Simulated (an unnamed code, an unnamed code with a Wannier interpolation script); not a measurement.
## G0W0 band structure of Cs2PdCl4 (P4/mmm)

Aim: the G0W0 bands of Cs2PdCl4 (P4/mmm) along the symmetry lines, with the gap off the mesh.

Calculated with the unnamed code; LDA, Wannier functions and G0W0, plane waves, PAW.

### 1. Starting point

It takes space group P4/mmm (No. 123, tetragonal). Conventional cell: a = 7.416 Å, b = 7.416 Å, c = 4.679 Å, α = 90.00°, β = 90.00°, γ = 90.00°. Nearest to Cs lie 8 Cl at 3.53 Å. Nearest to Pd lie 4 Cl at 2.32 Å. Nearest to Cl lie 1 Pd at 2.32 Å and 4 Cs at 3.53 Å. Farther neighbours and most contacts between anions are not listed.

As a file:

```cif
data_structure
_symmetry_space_group_name_H-M 'P 1'
_symmetry_Int_Tables_number 1
_cell_length_a 7.4158
_cell_length_b 7.4158
_cell_length_c 4.6792
_cell_angle_alpha 90.000
_cell_angle_beta 90.000
_cell_angle_gamma 90.000
_cell_volume 257.33
loop_
_atom_site_label
_atom_site_type_symbol
_atom_site_fract_x
_atom_site_fract_y
_atom_site_fract_z
_atom_site_occupancy
Cs1 Cs 0.00000 0.50000 0.50000 1
Cs2 Cs 0.50000 0.00000 0.50000 1
Pd3 Pd 0.00000 0.00000 0.00000 1
Cl4 Cl 0.22100 0.22100 0.00000 1
Cl5 Cl 0.77900 0.22100 0.00000 1
Cl6 Cl 0.77900 0.77900 0.00000 1
Cl7 Cl 0.22100 0.77900 0.00000 1
```

The cell and positions come from the Crystallography Open Database and are kept as given unless a step says otherwise. Spin-orbit coupling is left out unless a step names it.

### 2. LDA bands

Levels along a band path, at the cheap level, show where the edges lie and whether the meshes to come will hold them.

This step: DFT, LDA, plane waves, PAW; PAW set soft_1.

File input.yaml:

```yaml
crystal:
  lattice:
    - [7.4158, 0.0, 0.0]
    - [0.0, 7.4158, 0.0]
    - [0.0, 0.0, 4.6792]
  atoms:
    - { symbol: Cs, position: [0.0, 0.5, 0.5] }
    - { symbol: Cs, position: [0.5, 0.0, 0.5] }
    - { symbol: Pd, position: [0.0, 0.0, 0.0] }
    - { symbol: Cl, position: [0.221, 0.221, 0.0] }
    - { symbol: Cl, position: [0.779, 0.221, 0.0] }
    - { symbol: Cl, position: [0.779, 0.779, 0.0] }
    - { symbol: Cl, position: [0.221, 0.779, 0.0] }
kpoints:
  mp_grid: { grid: [2, 2, 4] }
  band_path:
    path:
      - [[0.0, 0.0, 0.0], [0.0, 0.5, 0.0], [0.5, 0.5, 0.0], [0.0, 0.0, 0.0], [0.0, 0.0, 0.5], [0.0, 0.5, 0.5], [0.5, 0.5, 0.5], [0.0, 0.0, 0.5]]
      - [[0.0, 0.5, 0.0], [0.0, 0.5, 0.5]]
      - [[0.5, 0.5, 0.0], [0.5, 0.5, 0.5]]
    npoints: 10
hamiltonian:
  xc: lda
  pseudopotentials: { kind: paw, paw: { folder: soft_1 }, xc_functional: pbe }
scf:
  occupations: { method: fermi_dirac, width: 0.02 }
  n_extra_bands: 136
output:
  eigenvalues: true
  fatbands: true
  write_density: true
  write_potential: true
  elf: true
  volumetric_format: npy
```

On the command line:

```console
> dft run input.yaml --threads 4 --pin off --max-ram 18432MiB --backend cpu --events-out ev --progress --plain --runs-dir out
```

Numbers of over 12 decimals in the logs are rounded to 6 here.

The log of the run:

```text
scf.n_extra_bands = 136 over 32 filled bands (N_el = 64.0): the run solves 168 bands
Engine: dft, aarch64-unknown-linux-gnu
Pseudopotentials: kind: paw
Pseudopotential: Cs, paw, valence charge 9, recommended cutoff 420 eV (normal), soft_1/Cs.paw
Pseudopotential: Pd, paw, valence charge 18, recommended cutoff 420 eV (normal), soft_1/Pd.paw
Pseudopotential: Cl, paw, valence charge 7, recommended cutoff 420 eV (normal), soft_1/Cl.paw
Functional definition: SPW92
  exchange = slater_x
  correlation = pw_c
Crystal: 7 atoms, lattice volume = 257.328 Å³
Basis set: ecut = 420 eV, 5047 PW (Γ)
Bands: 168, of which v1, the nominal top of the filled ones, is band 32 counted from 1 (31 counted from 0)
Symmetry: 16 space group operations
Space group: P4/mmm (ITA 123), of the structure as read, at distance tolerance 6.4e-5 Å
k-points: 9 of 16
Non-local potential: Cs, projectors of the file, l = 0: 3, l = 1: 2, l = 2: 2, l = 3: 2
Non-local potential: Pd, projectors of the file, l = 0: 2, l = 1: 2, l = 2: 2, l = 3: 1
Non-local potential: Cl, projectors of the file, l = 0: 2, l = 1: 2, l = 2: 1
PAW form: soft (Blöchl's): semilocal exchange-correlation on the pseudo side does not see the compensation charge
PAW frozen core: Cs, regenerated for the run's functional, and the local potential with it (the file was generated under x = pbe(κ = 0.804, μ = 0.219515), c = pbe(β = 0.066725))
PAW frozen core: Pd, regenerated for the run's functional, and the local potential with it (the file was generated under x = pbe(κ = 0.804, μ = 0.219515), c = pbe(β = 0.066725))
PAW frozen core: Cl, regenerated for the run's functional, and the local potential with it (the file was generated under x = pbe(κ = 0.804, μ = 0.219515), c = pbe(β = 0.066725))
PAW one-centre angular grid: Cs, 194 points (default); XC on 64 Gauss nodes
PAW one-centre angular grid: Pd, 590 points (default); XC on 64 Gauss nodes
PAW one-centre angular grid: Cl, 110 points (default); XC on 64 Gauss nodes
Initial density: superposition of atomic densities (chi_scale 0.1, normalization cell, long waves kept (reshape's long-wave potential 0.01 eV rms))
Initial wavefunctions: pseudopotential atomic-orbital guess
Functional: x = slater, c = lda
SCF iter   1: F=—  HF=-22045.679085 eV  |F-HF|=—  |Δ(HF+E_count)|=         —  Δρ=6.47e-2  dr2=1.93e1  ethr=3.10e-3  ⟨swp⟩=5.0  Hψ=6812  notcnv=0  defer=997
preconditioner: auto → Resta (q_TF=auto, 2.164 Å⁻¹)  ε∞=1.5  [insulator: Δε(μ)=0.917 eV  Ē_g=23.837 eV  σ=0.020 eV  W_gap=1.00  n_scr=46 (ndim 8)  ℏωp=16.7 eV  f_vac=0.116  D(μ)=0.00/eV (n_scr^D=0)  ε∞_Penn≈1.5]
SCF iter   2: F=—  HF=-22043.666928 eV  |F-HF|=—  |Δ(HF+E_count)|=    2.01e0  Δρ=6.10e-2  dr2=1.39e1  ethr=3.10e-3  ⟨swp⟩=3.0  Hψ=2104  notcnv=0  defer=1177
SCF iter   3: F=—  HF=-22040.830738 eV  |F-HF|=—  |Δ(HF+E_count)|=    2.84e0  Δρ=1.47e-2  dr2=4.89e-1  ethr=3.10e-3  ⟨swp⟩=3.0  Hψ=2107  notcnv=0  defer=1165
SCF iter   4: F=—  HF=-22040.636240 eV  |F-HF|=—  |Δ(HF+E_count)|=   1.94e-1  Δρ=4.78e-3  dr2=5.63e-2  ethr=7.63e-4  ⟨swp⟩=2.0  Hψ=1761  notcnv=0  defer=1165
SCF iter   5: F=—  HF=-22040.617072 eV  |F-HF|=—  |Δ(HF+E_count)|=   1.92e-2  Δρ=8.82e-4  dr2=2.53e-3  ethr=8.79e-5  ⟨swp⟩=2.1  Hψ=599  notcnv=0  defer=1166
SCF iter   6: F=—  HF=-22040.617770 eV  |F-HF|=—  |Δ(HF+E_count)|=   6.98e-4  Δρ=1.75e-4  dr2=1.67e-4  ethr=3.96e-6  ⟨swp⟩=1.9  Hψ=1838  notcnv=0  defer=1166
SCF iter   7: F=—  HF=-22040.617848 eV  |F-HF|=—  |Δ(HF+E_count)|=   7.84e-5  Δρ=3.48e-5  dr2=4.93e-6  ethr=2.60e-7  ⟨swp⟩=2.0  Hψ=530  notcnv=0  defer=1166
SCF iter   8: F=—  HF=-22040.617684 eV  |F-HF|=—  |Δ(HF+E_count)|=   1.65e-4  Δρ=7.76e-6  dr2=2.91e-7  ethr=7.70e-9  ⟨swp⟩=2.1  Hψ=536  notcnv=0  defer=1166
SCF iter   9: F=-22040.617684 eV  HF=-22040.617684 eV  |F-HF|=1.90e-8  |Δ(HF+E_count)|=   2.74e-7  Δρ=4.42e-6  dr2=6.03e-8  ethr=1.56e-10  ⟨swp⟩=13.7  Hψ=13098  notcnv=0
SCF 1 converged in 9 iterations: F = -22040.617684 eV  dr2 = 6.03e-8
[...]
NSCF: frozen V_eff on 93 k-points
SCF converged after 9 iterations
Free energy (F): -22040.617684 eV
Harris-Foulkes:  -22040.617684 eV  (|F-HF|=1.90e-8)
Internal energy: -22040.617684 eV  (E = F + TS)
E sigma→0 (E₀):  -22040.617684 eV
Fermi energy:    2.893492 eV
--- Per-component energies (eV) ---
  E_band       = -652.444593
  E_kinetic    = 1345.549138
  E_local      = -6642.630091  (includes V_loc(G=0)·N_el)
  E_nonlocal   = 558.750277
  E_hartree    = 2731.646284
  E_xc         = -917.747454
  E_vxc        = -913.185419  (∫ρ·V_xc dr)
  E_paw        = -15976.415953  (= ΣΔE_a)
  E_vpaw       = -464.225908  (= ΣTr[D̂ρ^β])
  E_aug_tail   = 0.000627  (compensation charges beyond the density's cutoff)
  E_ewald      = -3141.754333
  E_core_change = 1.983821  (= ΣΔE_core)
  E_smearing   = -0.000000  (= −TS)
  E_closure    = 0.000000  (closes the sum)
  Σ components = -22040.617684   (vs F -22040.617684, Δ=0.00e0)
--- Band table (eV; the first three rows and the last of 9) ---
  k-point 0: bands = [... 28 lower, 1.4668, 1.5479, 1.9972, 1.9972, 4.2281, 5.8601, 7.1575, 8.0618, ... 132 higher]
  k-point 1: bands = [... 28 lower, 1.6884, 1.7083, 2.0148, 2.0148, 4.2363, 6.4990, 7.0265, 8.1474, ... 132 higher]
  k-point 2: bands = [... 28 lower, 1.8824, 1.8986, 2.0354, 2.0354, 4.2445, 6.3066, 7.7371, 8.0813, ... 132 higher]
  k-point 8: bands = [... 28 lower, 1.8178, 1.8799, 1.8799, 1.9369, 3.7240, 7.2630, 8.7417, 8.7417, ... 132 higher]
```

Wall time 66 s (4 threads of Arm Neoverse V2, shared host); peak memory 2.2 GiB.

This step gave:

| Property | Result |
| --- | --- |
| filled bands | 32 |
| gap | 1.626 eV |
| valence top at | M |
| conduction bottom at | M |
| least direct gap | 1.626 eV |

The gap is direct, at (0.500, 0.500, 0.000).

The electronic bands at the labelled points (eV, zero at the top of the highest nominally filled band):

| point | band 29 | band 30 | band 31 | band 32 | band 33 | band 34 | band 35 | band 36 |
| --- | --- | --- | --- | --- | --- | --- | --- | --- |
| Γ | -0.61 | -0.53 | -0.08 | -0.08 | 2.15 | 3.78 | 5.08 | 5.98 |
| halfway | -0.59 | -0.41 | -0.07 | -0.06 | 2.05 | 4.11 | 5.36 | 5.89 |
| X | -0.56 | -0.34 | -0.05 | -0.04 | 1.95 | 4.94 | 4.95 | 5.91 |
| halfway | -0.54 | -0.19 | -0.03 | -0.02 | 1.78 | 5.09 | 5.13 | 6.04 |
| M | -0.51 | -0.09 | 0.00 | 0.00 | 1.63 | 5.28 | 5.28 | 5.79 |
| halfway | -0.56 | -0.27 | -0.04 | -0.04 | 1.91 | 4.40 | 5.60 | 5.96 |
| Γ | -0.61 | -0.53 | -0.08 | -0.08 | 2.15 | 3.78 | 5.08 | 5.98 |
| halfway | -0.39 | -0.37 | -0.06 | -0.06 | 2.16 | 4.42 | 4.95 | 6.07 |
| Z | -0.20 | -0.18 | -0.04 | -0.04 | 2.17 | 4.23 | 5.66 | 6.00 |
| halfway | -0.22 | -0.15 | -0.09 | -0.08 | 2.06 | 4.45 | 5.73 | 6.26 |
| R | -0.26 | -0.14 | -0.13 | -0.12 | 1.96 | 4.78 | 5.72 | 6.48 |
| halfway | -0.25 | -0.17 | -0.16 | -0.14 | 1.80 | 4.95 | 5.97 | 6.75 |
| A | -0.26 | -0.20 | -0.20 | -0.14 | 1.65 | 5.18 | 6.66 | 6.66 |
| halfway | -0.23 | -0.15 | -0.13 | -0.12 | 1.92 | 4.65 | 5.87 | 6.53 |
| Z | -0.20 | -0.18 | -0.04 | -0.04 | 2.17 | 4.23 | 5.66 | 6.00 |
| jump to X | -0.56 | -0.34 | -0.05 | -0.04 | 1.95 | 4.94 | 4.95 | 5.91 |
| halfway | -0.38 | -0.25 | -0.09 | -0.07 | 1.95 | 5.14 | 5.33 | 6.06 |
| R | -0.26 | -0.14 | -0.13 | -0.12 | 1.96 | 4.78 | 5.72 | 6.48 |
| jump to M | -0.51 | -0.09 | 0.00 | 0.00 | 1.63 | 5.28 | 5.28 | 5.79 |
| halfway | -0.33 | -0.18 | -0.11 | -0.11 | 1.64 | 5.58 | 6.07 | 6.07 |
| A | -0.26 | -0.20 | -0.20 | -0.14 | 1.65 | 5.18 | 6.66 | 6.66 |

Valence density in the ab plane at fractional z = 0.000, with atoms of Pd and Cl within 0.2 Å of it. It is the smooth field of the valence electrons, not physical close to the nuclei.

Ten steps, logarithmic in the rise over the least value, from '0' (0 e/Å³) to '9' (15 e/Å³), each cell a mean:
```
985211100000000112369
763333210000011233346
433444421000013444433
224545531000124545432
124544531000124534431
013555431000023555421
012344320000012344310
001222100000001222110
000010000000000011000
000000000000000000000
000000000000000000000
000000000000000000000
000111100000000111100
011333210000002333210
013455421000013455421
124544531000024545431
124544531000124544431
223455431000023555432
643344310000012344335
874222110000001122368
986211000000000012479
```
Columns run along a (7.4 Å), rows up along b (7.4 Å). Atoms in or near the plane, at fractional coordinates: Pd at (0.00, 0.00), Cl at (0.22, 0.22), Cl at (0.78, 0.22), Cl at (0.78, 0.78), Cl at (0.22, 0.78).

ELF in the ab plane at fractional z = 0.000, with atoms of Pd and Cl within 0.2 Å of it. It is the smooth field of the valence electrons, not physical close to the nuclei.

Values, 11 rows by 16 columns, each cell a mean:
```
0.36 0.29 0.30 0.43 0.46 0.37 0.16 0.02 0.01 0.08 0.29 0.44 0.46 0.36 0.29 0.32
0.25 0.41 0.75 0.69 0.81 0.86 0.60 0.12 0.03 0.38 0.80 0.86 0.71 0.74 0.59 0.26
0.15 0.65 0.79 0.44 0.64 0.84 0.65 0.15 0.04 0.44 0.80 0.78 0.42 0.66 0.79 0.33
0.09 0.55 0.85 0.86 0.80 0.66 0.37 0.06 0.02 0.22 0.56 0.76 0.84 0.87 0.73 0.23
0.02 0.13 0.35 0.44 0.37 0.21 0.07 0.01 0.00 0.04 0.15 0.31 0.43 0.41 0.23 0.04
0.01 0.02 0.04 0.05 0.04 0.02 0.01 0.00 0.00 0.00 0.01 0.03 0.05 0.05 0.02 0.01
0.03 0.25 0.56 0.64 0.56 0.35 0.14 0.02 0.01 0.07 0.26 0.48 0.62 0.62 0.40 0.09
0.11 0.62 0.86 0.81 0.79 0.74 0.47 0.09 0.02 0.29 0.66 0.79 0.79 0.86 0.79 0.28
0.16 0.62 0.76 0.37 0.63 0.86 0.68 0.15 0.04 0.46 0.83 0.80 0.38 0.61 0.77 0.31
0.33 0.31 0.66 0.76 0.82 0.79 0.50 0.08 0.03 0.29 0.71 0.83 0.78 0.73 0.45 0.28
0.30 0.37 0.26 0.26 0.26 0.19 0.07 0.01 0.01 0.04 0.14 0.24 0.27 0.23 0.35 0.32
```
Columns run along a (7.4 Å), rows up along b (7.4 Å). Atoms in or near the plane, at fractional coordinates: Pd at (0.00, 0.00), Cl at (0.22, 0.22), Cl at (0.78, 0.22), Cl at (0.78, 0.78), Cl at (0.22, 0.78).

### 3. Wannier functions (Cl:3p Pd:4d) on 4×4×8

Localised functions give a small Hamiltonian that interpolates between mesh points at no cost.

This step: maximally localised Wannier functions, LDA, plane waves, PAW; PAW set soft_1.

input.yaml, the sections that differ from step 2:

```yaml
kpoints:
  mp_grid: { grid: [2, 2, 4] }
scf:
  occupations: { method: fixed }
  n_extra_bands: 136
output:
  wannier:
    kmesh: [4, 4, 8]
    projections: [{ species: Cl, l: p, shell: 3 }, { species: Pd, l: d, shell: 4 }]
    minimise: true
    write_hr: true
    seedname: w
    conv_tol: 1.0e-06
    max_iter: 20000
    stability_check: false
    disentanglement:
      window: [-2.36, 7.2]
      frozen_window: [-2.36, 4.2]
      conv_tol: 1.0e-08
# crystal, hamiltonian: as in step 2
```

The log of the run:

```text
[...]
Crystal: 7 atoms, lattice volume = 257.328 Å³
Basis set: ecut = 420 eV, 5047 PW (Γ)
Bands: 168, of which v1, the nominal top of the filled ones, is band 32 counted from 1 (31 counted from 0)
Symmetry: 16 space group operations
[...]
k-points: 9 of 16
[...]
SCF iter   1: F=—  HF=-22045.679313 eV  |F-HF|=—  |Δ(HF+E_count)|=         —  Δρ=6.48e-2  dr2=1.93e1  ethr=3.10e-3  ⟨swp⟩=4.2  Hψ=5382  notcnv=0  defer=1192
[...]
SCF iter   9: F=-22040.617684 eV  HF=-22040.617684 eV  |F-HF|=5.22e-8  |Δ(HF+E_count)|=   1.81e-7  Δρ=3.96e-6  dr2=4.83e-8  ethr=1.56e-10  ⟨swp⟩=14.8  Hψ=14768  notcnv=0
SCF 1 converged in 9 iterations: F = -22040.617684 eV  dr2 = 4.83e-8
[...]
NSCF: frozen V_eff on 34 k-points
the Wannier pass solved 34 of the 128 points of its mesh, and has the states at the others by symmetry: states obtained by the crystal's operations at points that were solved too leave a residual of 5.98e-13 eV (read by the count's bands and the next), within 6.67e-6 eV
SCF converged after 9 iterations
Free energy (F): -22040.617684 eV
[...]
Internal energy: -22040.617684 eV  (E = F + TS)
E sigma→0 (E₀):  -22040.617684 eV
Fermi energy:    2.078580 eV
[...]
--- Band table (eV; the first three rows and the last of 9) ---
  k-point 0: bands = [... 28 lower, 1.4668, 1.5479, 1.9972, 1.9972, 4.2281, 5.8600, 7.1575, 8.0617, ... 132 higher]
  k-point 1: bands = [... 28 lower, 1.6884, 1.7083, 2.0148, 2.0148, 4.2363, 6.4989, 7.0265, 8.1474, ... 132 higher]
  k-point 2: bands = [... 28 lower, 1.8823, 1.8986, 2.0354, 2.0354, 4.2445, 6.3065, 7.7370, 8.0812, ... 132 higher]
  k-point 8: bands = [... 28 lower, 1.8178, 1.8799, 1.8799, 1.9369, 3.7240, 7.2630, 8.7417, 8.7417, ... 132 higher]
Wannier search: line search 1 of at most 20000: gauge-dependent spread (as the search counts it) 0.5130882 Å², largest recent change 6.6e-2 Å² against conv_tol 1.0e-6 Å², 0 stops escaped
```

Elapsed: 68 s, on 4 threads; peak memory 2.2 GiB.

Numbers from this step:

| Property | Result |
| --- | --- |
| gauge-invariant spread | 25.06 Å² |
| diagonal spread | 1.25e-4 Å² |
| off-diagonal spread | 0.4253 Å² |
| total spread | 25.48 Å² |
| least projectability | 0.8020 |
| localisation steps | 23 |
| disentanglement steps | 3 |
| r.m.s. interpolation error | 4.41e-5 eV |
| r.m.s. error near the gap | 5.53e-5 eV |

Near the gap the model misses directly solved bands by 0.1 meV r.m.s. and by 1 meV at most in the window tested. This tests the starting bands, not the corrections carried with them.

Wannier functions, by row:

| function | x (Å) | y (Å) | z (Å) | spread (Å²) | nearest atom | distance (Å) |
| --- | --- | --- | --- | --- | --- | --- |
| 1 | 1.63 | 1.63 | 0 | 1.788 | Cl4 | 0.013 |
| 2 | 1.674 | 1.589 | 0 | 1.671 | Cl4 | 0.061 |
| 3 | 1.589 | 1.674 | 0 | 1.671 | Cl4 | 0.061 |
| 4 | 5.786 | 1.63 | 0 | 1.788 | Cl5 | 0.013 |
| 5 | 5.741 | 1.589 | 0 | 1.671 | Cl5 | 0.061 |
| 6 | 5.827 | 1.674 | 0 | 1.671 | Cl5 | 0.061 |
| 7 | 5.786 | 5.786 | 0 | 1.788 | Cl6 | 0.013 |
| 8 | 5.741 | 5.827 | 0 | 1.671 | Cl6 | 0.061 |
| 9 | 5.827 | 5.741 | 0 | 1.671 | Cl6 | 0.061 |
| 10 | 1.63 | 5.786 | 0 | 1.788 | Cl7 | 0.013 |
| 11 | 1.674 | 5.827 | 0 | 1.671 | Cl7 | 0.061 |
| 12 | 1.589 | 5.741 | 0 | 1.671 | Cl7 | 0.061 |
| 13 | 0 | 0 | 0 | 1.102 | Pd3 | 0 |
| 14 | 0 | 0 | 0 | 0.882 | Pd3 | 0 |
| 15 | 0 | 0 | 0 | 0.882 | Pd3 | 0 |
| 16 | 0 | 0 | 0 | 0.943 | Pd3 | 0 |
| 17 | 0 | 0 | 0 | 1.156 | Pd3 | 0 |

Frozen up to 2.13 eV; above it the model need not follow the bands. Electronic bands along the path, in eV, zero at the valence-band top:

| point | band 29 | band 30 | band 31 | band 32 | band 33 |
| --- | --- | --- | --- | --- | --- |
| Γ | -0.61 | -0.53 | -0.08 | -0.08 | 2.15 |
| halfway | -0.59 | -0.41 | -0.07 | -0.06 | 2.05 |
| X | -0.56 | -0.34 | -0.05 | -0.04 | 1.95 |
| halfway | -0.54 | -0.19 | -0.03 | -0.02 | 1.78 |
| M | -0.51 | -0.09 | 0.00 | 0.00 | 1.63 |
| halfway | -0.56 | -0.27 | -0.04 | -0.04 | 1.91 |
| Γ | -0.61 | -0.53 | -0.08 | -0.08 | 2.15 |
| halfway | -0.39 | -0.37 | -0.06 | -0.06 | 2.16 |
| Z | -0.20 | -0.18 | -0.04 | -0.04 | 2.17 |
| halfway | -0.22 | -0.15 | -0.09 | -0.08 | 2.06 |
| R | -0.26 | -0.14 | -0.13 | -0.12 | 1.96 |
| halfway | -0.25 | -0.17 | -0.16 | -0.14 | 1.80 |
| A | -0.26 | -0.20 | -0.20 | -0.14 | 1.65 |
| halfway | -0.23 | -0.15 | -0.13 | -0.12 | 1.92 |
| Z | -0.20 | -0.18 | -0.04 | -0.04 | 2.17 |
| jump to X | -0.56 | -0.34 | -0.05 | -0.04 | 1.95 |
| halfway | -0.38 | -0.25 | -0.09 | -0.07 | 1.95 |
| R | -0.26 | -0.14 | -0.13 | -0.12 | 1.96 |
| jump to M | -0.51 | -0.09 | 0.00 | 0.00 | 1.63 |
| halfway | -0.33 | -0.18 | -0.11 | -0.11 | 1.64 |
| A | -0.26 | -0.20 | -0.20 | -0.14 | 1.65 |

The same for Kohn-Sham, solved directly:

| point | band 29 | band 30 | band 31 | band 32 | band 33 |
| --- | --- | --- | --- | --- | --- |
| Γ | -0.61 | -0.53 | -0.08 | -0.08 | 2.15 |
| X | -0.56 | -0.34 | -0.05 | -0.04 | 1.95 |
| M | -0.51 | -0.09 | 0.00 | 0.00 | 1.63 |
| Γ | -0.61 | -0.53 | -0.08 | -0.08 | 2.15 |
| Z | -0.20 | -0.18 | -0.04 | -0.04 | 2.17 |
| R | -0.26 | -0.14 | -0.13 | -0.12 | 1.96 |
| A | -0.26 | -0.20 | -0.20 | -0.14 | 1.65 |
| Z | -0.20 | -0.18 | -0.04 | -0.04 | 2.17 |
| X | -0.56 | -0.34 | -0.05 | -0.04 | 1.95 |
| R | -0.26 | -0.14 | -0.13 | -0.12 | 1.96 |
| M | -0.51 | -0.09 | 0.00 | 0.00 | 1.63 |
| A | -0.26 | -0.20 | -0.20 | -0.14 | 1.65 |

(Continued in part 2 of 2.)

[Paths, hosts, dates, memory and timing lines, banners, echoed tables and standing remarks are left out of the program output.]

[Logs are printed without paths, hosts, clocks, repeated set-up lines and the standing remarks that a program may print on its own settings, such as how far it seeks lower states.]

[Runs of the session that timed out or met a known fault of the program may be left out.]

[Hosts, paths, dates, database ids (printed as entryN), source tags and the programs' standing remarks are cut or masked in the printed files.]
